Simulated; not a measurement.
**NiBi in the NiAs structure: parallel and opposed starts**

Aim: find out whether NiBi in the NiAs structure keeps magnetic moments.

Method: PBE with U = 4.8 eV on Ni d, ortho-atomic projectors; plane waves, U on orthogonalised atomic orbitals unless named otherwise, collinear spin, no spin–orbit coupling.

**1. The starting structure**

It takes space group P6_3/mmc (No. 194, hexagonal). The conventional cell has a = 4.044 Å, b = 4.044 Å, c = 5.253 Å, α = 90.00°, β = 90.00°, γ = 120.00°. Nearest to Ni lie 2 Ni at 2.63 Å and 6 Bi at 2.68 Å. Nearest to Bi lie 6 Ni at 2.68 Å. NiAs prototype, lattice guessed from radii. Farther neighbours are not listed.

This cell was built for the study (NiAs prototype, lattice guessed from radii), not taken from an experiment; the compound need not form in this structure.

The cell was relaxed beforehand under PBEsol with U = 6 eV on Ni d, ortho-atomic projectors, from parallel moments.

**2. Which atoms carry moments**

One run in the crystal's own cell, under PBE with U = 4.8 eV on Ni d, ortho-atomic projectors, shows which elements keep a moment. Transition or f elements with 0.3 μB or more enter the spin model; moments induced on other atoms do not.

Contents of input.yaml:

```yaml
crystal:
  lattice:
    - [4.043586524, 0.0, 0.0]
    - [-2.021793262, 3.501848652, 0.0]
    - [0.0, 0.0, 5.25263773]
  atoms:
    - { symbol: Ni, position: [0.0, 0.0, 0.0], spin: 1.0 }
    - { symbol: Ni, position: [0.0, 0.0, 0.5], spin: 1.0 }
    - { symbol: Bi, position: [0.333333333, 0.666666667, 0.25] }
    - { symbol: Bi, position: [0.666666667, 0.333333333, 0.75] }
magnetization:
  spin_polarized: true
kpoints:
  mp_grid: { grid: [11, 11, 8] }
hamiltonian:
  xc: pbe
  hubbard:
    sites: [{ species: Ni, l: d, u_eff: 4.8 }]
    projectors: ortho-atomic
scf:
  occupations: { method: fermi_dirac, width: 0.1 }
output:
  eigenvalues: true
```

Started as:

```
dft run input.yaml --threads 4 --pin off --max-ram 8192MiB --backend cpu --events-out ev --progress --plain --runs-dir out
```

Numbers of over 12 decimals in the logs are rounded to 6 here.

What it wrote:

```text
Engine: dft, aarch64-unknown-linux-gnu
Pseudopotentials: kind: paw
Pseudopotential: Ni, paw, valence charge 18, recommended cutoff 420 eV (normal), Ni.paw
Pseudopotential: Bi, paw, valence charge 15, recommended cutoff 420 eV (normal), Bi.paw
Functional definition: PBE
  parameter kappa = 0.804
  parameter beta = 0.066725
  exchange = pbe_x(kappa = kappa, mu = beta*pi^2/3)
  correlation = pbe_c(beta = beta)
Crystal: 4 atoms, lattice volume = 74.377 Å³
Basis set: ecut = 420 eV, 1433 PW (Γ)
Bands: 41, of which v1, the nominal top of the filled ones, is band 33 counted from 1 (32 counted from 0)
Symmetry: 24 space group operations
Space group: P63/mmc (ITA 194), of the structure as read, at distance tolerance 4.2e-5 Å
Magnetic group: BNS 194.263 (UNI 1493), of the structure as read, at distance tolerance 4.2e-5 Å
k-points: 80 of 968
Non-local potential: Ni, projectors of the file, l = 0: 3, l = 1: 2, l = 2: 3, l = 3: 1
Non-local potential: Bi, projectors of the file, l = 0: 2, l = 1: 2, l = 2: 2, l = 3: 2
PAW form: soft (Blöchl's): semilocal exchange-correlation on the pseudo side does not see the compensation charge
PAW one-centre angular grid: Ni, 590 points (default); XC on 64 Gauss nodes
PAW one-centre angular grid: Bi, 590 points (default); XC on 64 Gauss nodes
Initial density: superposition of atomic densities (chi_scale 0.1, normalization cell)
Starting moments: Σ|m| = 2 μB on 2 of 4 sites
Initial wavefunctions: pseudopotential atomic-orbital guess
Functional: x = pbe(κ = 0.804, μ = 0.219515), c = pbe(β = 0.066725)
SCF iter   1: F=—  HF=-36472.877512 eV  |F-HF|=—  |Δ(HF+E_count)|=         —  Δρ=1.71e-1 (↑4.95e-2 ↓1.71e-1)  dr2=3.19e1  dr2_m=2.67e0  M=0.202 μB ∫|m|=0.330 μB  β_m=0.30  ethr=3.10e-3  ⟨swp⟩=7.1  Hψ=26030  notcnv=0  defer=17
preconditioner: auto → Kerker (q_TF=auto, 2.674 Å⁻¹)  [metal: Δε(μ)=0.039 eV  Ē_g=16.726 eV  σ=0.100 eV  W_gap=0.10  n_scr=22 (ndim 8)  ℏωp=30.4 eV  f_vac=0.000  D(μ)=1.36/eV (n_scr^D=8)]
spin=Collinear: Kerker preconditioning applied to the charge; magnetization (m = ρ↑ − ρ↓) channel mixes plain (no charge-response kernel on spin).
SCF iter   2: F=—  HF=-36469.569500 eV  |F-HF|=—  |Δ(HF+E_count)|=    3.31e0  Δρ=4.61e-2 (↑3.55e-2 ↓4.61e-2)  dr2=3.09e0  dr2_m=8.52e-1  M=0.364 μB ∫|m|=0.549 μB  β_m=0.30  ethr=3.10e-3  ⟨swp⟩=3.8  Hψ=15212  notcnv=0  defer=299
SCF iter   3: F=—  HF=-36469.134681 eV  |F-HF|=—  |Δ(HF+E_count)|=   4.35e-1  Δρ=4.22e-2 (↑2.29e-2 ↓4.22e-2)  dr2=2.38e0  dr2_m=5.58e-1  M=0.288 μB ∫|m|=0.458 μB  β_m=0.30  ethr=3.10e-3  ⟨swp⟩=2.1  Hψ=8793  notcnv=0  defer=269
[...]
iter 16 did not close the SCF: its close was put off for a magnetic moment that had not settled (scf_convergence_deferred on its scf_iter line)
SCF iter  16: F=-36468.671687 eV  HF=-36468.671687 eV  |F-HF|=9.00e-9  |Δ(HF+E_count)|=   3.03e-7  Δρ=3.77e-6 (↑3.77e-6 ↓1.70e-6)  dr2=1.51e-8  dr2_m=1.21e-9  M=0.000 μB ∫|m|=0.000 μB  β_m=0.99  ethr=1.52e-10  ⟨swp⟩=10.2  Hψ=27180  notcnv=0
SCF iter  17: F=-36468.671687 eV  HF=-36468.671687 eV  |F-HF|=4.37e-11  |Δ(HF+E_count)|=  9.24e-10  Δρ=4.01e-7 (↑4.01e-7 ↓3.99e-7)  dr2=7.59e-10  dr2_m=7.81e-12  M=0.000 μB ∫|m|=0.000 μB  ethr=2.29e-11  ⟨swp⟩=1.2  Hψ=14959  notcnv=0
SCF 1 converged in 17 iterations: F = -36468.671687 eV  dr2 = 7.59e-10
[...]
WARN: the starting moments were not kept: the SCF closed with an absolute magnetisation of 3.0e-6 μB, where they sum to 2 μB in size (2 sites). That is at most 0.1 of that sum. Measured as dr2_m measures the in/out step, that magnetisation stands 1.5e-12 eV from none, at or under the dr2_threshold of 1.0e-7 eV: it is no larger than a step whose dr2_m would equal this threshold. The system may hold no moment; this SCF [...]
SCF converged after 17 iterations
Magnetization: 0.0000 μB (33.0000 up, 33.0000 down)
Absolute magnetization: 0.0000 μB (∫|ρ↑−ρ↓|, with the PAW one-centre terms)
Spin contamination: 0.0000 ħ² per cell (⟨S²⟩ above its minimum at these occupations)
Per-site moments (μB) at R_I (Å): [(-1.8254887887733473e-9, 1.083357), (-1.8254887851040628e-9, 1.083357), (-2.1400884149592765e-7, 1.104898), (-2.1400884161484488e-7, 1.104898)]
Free energy (F): -36468.671687 eV
Harris-Foulkes:  -36468.671687 eV  (|F-HF|=4.37e-11)
Internal energy: -36468.611695 eV  (E = F + TS)
E sigma→0 (E₀):  -36468.641691 eV
Entropy (-TS):   -0.059993 eV (-14.998 meV/atom)
Fermi energy:    15.209746 eV
--- Per-component energies (eV) ---
  E_band       = -714.281227
  E_kinetic    = 1186.560840
  E_local      = -11261.370202  (includes V_loc(G=0)·N_el)
  E_nonlocal   = 2420.171666
  E_hartree    = 4577.766382
  E_xc         = -471.732787
  E_vxc        = -507.190991  (∫ρ·V_xc dr)
  E_hubbard    = 3.567555  (on-site DFT+U / exact-exchange correction)
  E_vhub       = -36.873241  (the Hubbard potential's part of the band-sum identity)
  E_paw        = -24613.329033  (= ΣΔE_a)
  E_vpaw       = -1671.113589  (= ΣTr[D̂ρ^β])
  E_aug_tail   = 0.000160  (compensation charges beyond the density's cutoff)
  E_ewald      = -8310.246275
  E_smearing   = -0.059993  (= −TS)
  E_closure    = 0.000000  (closes the sum)
  Σ components = -36468.671687   (vs F -36468.671687, Δ=0.00e0)
--- Band table (eV; the first three rows and the last of 160) ---
  k-point 0 ↑: bands = [... 29 lower, 13.5965, 14.9016, 16.4722, 16.4722, 18.0142, 18.0142, 18.4678, 19.6377, ... 4 higher]
  k-point 1 ↑: bands = [... 29 lower, 13.4863, 14.8059, 16.6054, 16.6054, 18.0051, 18.0051, 18.6454, 18.6958, ... 4 higher]
  k-point 2 ↑: bands = [... 29 lower, 13.2256, 14.6105, 16.9320, 16.9320, 17.4559, 17.9655, 17.9655, 19.1318, ... 4 higher]
  k-point 79 ↓: bands = [... 29 lower, 12.7931, 13.4530, 13.4530, 13.8000, 13.8000, 19.7849, 19.7849, 22.2711, ... 4 higher]
Occupation matrices written to <dir>
```

Run time: 12 s. Hardware: 4 threads of Arm Neoverse V2, shared host; peak memory 0.7 GiB; 48 s of CPU time.

Reading the cycles: dr2 is the Hartree energy of the density residual (eV), the measure of convergence; HF is the Harris–Foulkes estimate of the energy, which meets the free energy F at convergence.

No atom keeps a moment above 0.05 μB.

The run ends non-magnetic; no element reaches 0.3 μB.

**3. Parallel+ start**

The parallel start is run again with a narrower occupation width, which is kinder to small moments.

input.yaml: that of step 2 with these lines changed.

```diff
@@ -20,3 +20,3 @@
 scf:
-  occupations: { method: fermi_dirac, width: 0.1 }
+  occupations: { method: fermi_dirac, width: 0.08 }
 output:
```

What it wrote:

```text
[...]
Crystal: 4 atoms, lattice volume = 74.377 Å³
Basis set: ecut = 420 eV, 1433 PW (Γ)
Bands: 41, of which v1, the nominal top of the filled ones, is band 33 counted from 1 (32 counted from 0)
[... 1 set-up line left out ...]
[...]
k-points: 80 of 968
[...]
Starting moments: Σ|m| = 2 μB on 2 of 4 sites
[...]
SCF iter   1: F=—  HF=-36472.869474 eV  |F-HF|=—  |Δ(HF+E_count)|=         —  Δρ=1.71e-1 (↑4.95e-2 ↓1.71e-1)  dr2=3.19e1  dr2_m=2.67e0  M=0.202 μB ∫|m|=0.329 μB  β_m=0.30  ethr=3.10e-3  ⟨swp⟩=7.0  Hψ=25964  notcnv=0  defer=19
[...]
SCF iter  17: F=-36468.660877 eV  HF=-36468.660877 eV  |F-HF|=1.46e-11  |Δ(HF+E_count)|=   3.01e-9  Δρ=4.05e-7 (↑3.90e-7 ↓4.05e-7)  dr2=7.89e-10  dr2_m=3.85e-12  M=-0.000 μB ∫|m|=0.000 μB  ethr=2.30e-11  ⟨swp⟩=1.2  Hψ=14790  notcnv=0
SCF 1 converged in 17 iterations: F = -36468.660877 eV  dr2 = 7.89e-10
[...]
SCF converged after 17 iterations
Magnetization: -0.0000 μB (33.0000 up, 33.0000 down)
Absolute magnetization: 0.0000 μB (∫|ρ↑−ρ↓|, with the PAW one-centre terms)
[...]
Per-site moments (μB) at R_I (Å): [(-2.2322770023205086e-7, 1.083357), (-2.232277002317287e-7, 1.083357), (-1.56611399373412e-7, 1.104898), (-1.566113992462125e-7, 1.104898)]
Free energy (F): -36468.660877 eV
[...]
Internal energy: -36468.622399 eV  (E = F + TS)
E sigma→0 (E₀):  -36468.641638 eV
Entropy (-TS):   -0.038479 eV (-9.620 meV/atom)
Fermi energy:    15.208559 eV
[...]
--- Band table (eV; the first three rows and the last of 160) ---
  k-point 0 ↑: bands = [... 29 lower, 13.5992, 14.9036, 16.4723, 16.4723, 18.0149, 18.0149, 18.4679, 19.6386, ... 4 higher]
  k-point 1 ↑: bands = [... 29 lower, 13.4889, 14.8077, 16.6056, 16.6056, 18.0058, 18.0058, 18.6455, 18.6959, ... 4 higher]
  k-point 2 ↑: bands = [... 29 lower, 13.2282, 14.6121, 16.9323, 16.9323, 17.4558, 17.9662, 17.9662, 19.1321, ... 4 higher]
  k-point 79 ↓: bands = [... 29 lower, 12.7948, 13.4553, 13.4553, 13.8022, 13.8022, 19.7853, 19.7853, 22.2712, ... 4 higher]
Occupation matrices written to <dir>
```

Run time: 13 s. Hardware: 4 threads; peak memory 0.7 GiB; 48 s of CPU time.

No atom keeps a moment above 0.05 μB.

The run ends non-magnetic.

**4. Compensated +− start**

Some crystals lose a parallel moment but keep an opposed one, so this pattern is tried.

input.yaml, the sections that differ from step 3:

```yaml
crystal:
  lattice:
    - [4.043586524, 0.0, 0.0]
    - [-2.021793262, 3.501848652, 0.0]
    - [0.0, 0.0, 5.25263773]
  atoms:
    - { symbol: Ni, position: [0.0, 0.0, 0.0], spin: 1.0 }
    - { symbol: Ni, position: [0.0, 0.0, 0.5], spin: -1.0 }
    - { symbol: Bi, position: [0.333333333, 0.666666667, 0.25] }
    - { symbol: Bi, position: [0.666666667, 0.333333333, 0.75] }
output:
  eigenvalues: true
  write_density: true
  write_potential: true
  elf: true
  volumetric_format: npy
# magnetization, kpoints, hamiltonian, scf: as in step 3
```

What it wrote:

```text
[...]
Crystal: 4 atoms, lattice volume = 74.377 Å³
Basis set: ecut = 420 eV, 1433 PW (Γ)
Bands: 41, of which v1, the nominal top of the filled ones, is band 33 counted from 1 (32 counted from 0)
Symmetry: 12 space group operations
[...]
k-points: 110 of 968
[...]
Starting moments: Σ|m| = 2 μB on 2 of 4 sites
[...]
k-point 1 ↑: bands = [... 29 lower, 13.4889, 14.8077, 16.6056, 16.6056, 18.0058, 18.0058, 18.6455, 18.6959, ... 4 higher]
  k-point 2 ↑: bands = [... 29 lower, 13.2282, 14.6121, 16.9323, 16.9323, 17.4558, 17.9662, 17.9662, 19.1321, ... 4 higher]
  k-point 109 ↓: bands = [... 29 lower, 12.7949, 13.4553, 13.4553, 13.8022, 13.8022, 19.7853, 19.7853, 22.2712, ... 4 higher]
Occupation matrices written to <dir>
[key lines of the parts left out:]
SCF converged after 19 iterations
Magnetization: 0.0000 μB (33.0000 up, 33.0000 down)
Free energy (F): -36468.660877 eV
Fermi energy:    15.208562 eV
```

It took 47 s on 4 threads; peak memory 1 GiB.

No atom keeps a moment above 0.05 μB.

The run ends non-magnetic.

**5. Compensated q=(0,1/2,0) +−+− start**

Some crystals lose a parallel moment but keep an opposed one, so this pattern is tried.

input.yaml, the sections that differ from step 4:

```yaml
crystal:
  lattice:
    - [4.043586524, 0.0, 0.0]
    - [-4.043586524, 7.003697304, 0.0]
    - [0.0, 0.0, 5.25263773]
  atoms:
    - { symbol: Ni, position: [0.0, 0.0, 0.0], spin: 1.0 }
    - { symbol: Ni, position: [0.0, 0.5, 0.0], spin: -1.0 }
    - { symbol: Ni, position: [0.0, 0.0, 0.5], spin: 1.0 }
    - { symbol: Ni, position: [0.0, 0.5, 0.5], spin: -1.0 }
    - { symbol: Bi, position: [0.333333333, 0.3333333335, 0.25] }
    - { symbol: Bi, position: [0.333333333, 0.8333333335, 0.25] }
    - { symbol: Bi, position: [0.666666667, 0.1666666665, 0.75] }
    - { symbol: Bi, position: [0.666666667, 0.6666666665, 0.75] }
kpoints:
  mp_grid: { grid: [12, 6, 8] }
output:
  eigenvalues: true
# magnetization, hamiltonian, scf: as in step 4
```

What it wrote:

```text
[...]
Crystal: 8 atoms, lattice volume = 148.755 Å³
Basis set: ecut = 420 eV, 2891 PW (Γ)
Bands: 82, of which v1, the nominal top of the filled ones, is band 66 counted from 1 (65 counted from 0)
Symmetry: 8 space group operations
[...]
k-points: 125 of 576
[...]
Starting moments: Σ|m| = 4 μB on 4 of 8 sites
[...]
k-point 1 ↑: bands = [... 62 lower, 13.8319, 14.6498, 14.8042, 16.6054, 16.6054, 16.9974, 18.0053, 18.0053, ... 12 higher]
  k-point 2 ↑: bands = [... 62 lower, 14.3258, 14.6091, 15.3062, 16.9321, 16.9321, 17.4559, 17.7920, 17.8006, ... 12 higher]
  k-point 124 ↓: bands = [... 62 lower, 13.5650, 13.5650, 14.0526, 14.0526, 14.0526, 14.0526, 19.1420, 19.1420, ... 12 higher]
Occupation matrices written to <dir>
[key lines of the parts left out:]
SCF converged after 17 iterations
Magnetization: 0.0000 μB (66.0000 up, 66.0000 down)
Free energy (F): -72937.323851 eV
Fermi energy:    15.209569 eV
```

It took 2.6 min on 4 threads; peak memory 3.3 GiB; 10 min of CPU time.

No atom keeps a moment above 0.05 μB.

The run ends non-magnetic.

**6. Summary of results**

| Quantity | Value |
| --- | --- |
| start “parallel ++” | non-magnetic |
| start “compensated +−” | non-magnetic |
| start “compensated q=(0,1/2,0) +−+−” | non-magnetic |

NiBi in the NiAs structure keeps no moment at this level from any start that finished. The cell was built from a prototype and relaxed; a distortion that needs a larger cell, or another structure that the compound may prefer, is not captured.

[Logs and program files are shortened in this print: banners, set-up blocks, solver, clock and traceback lines can be left out without a mark of their own.]

[Logs are printed without paths, hosts, clocks, repeated set-up lines and the standing remarks that a program may print on its own settings, such as how far it seeks lower states.]

[Hosts, paths, dates, database ids (printed as entryN), source tags and the programs' standing remarks are cut or masked in the printed files.]

[Where a cell is said to come from a database of computed structures, the database is the Materials Project.]
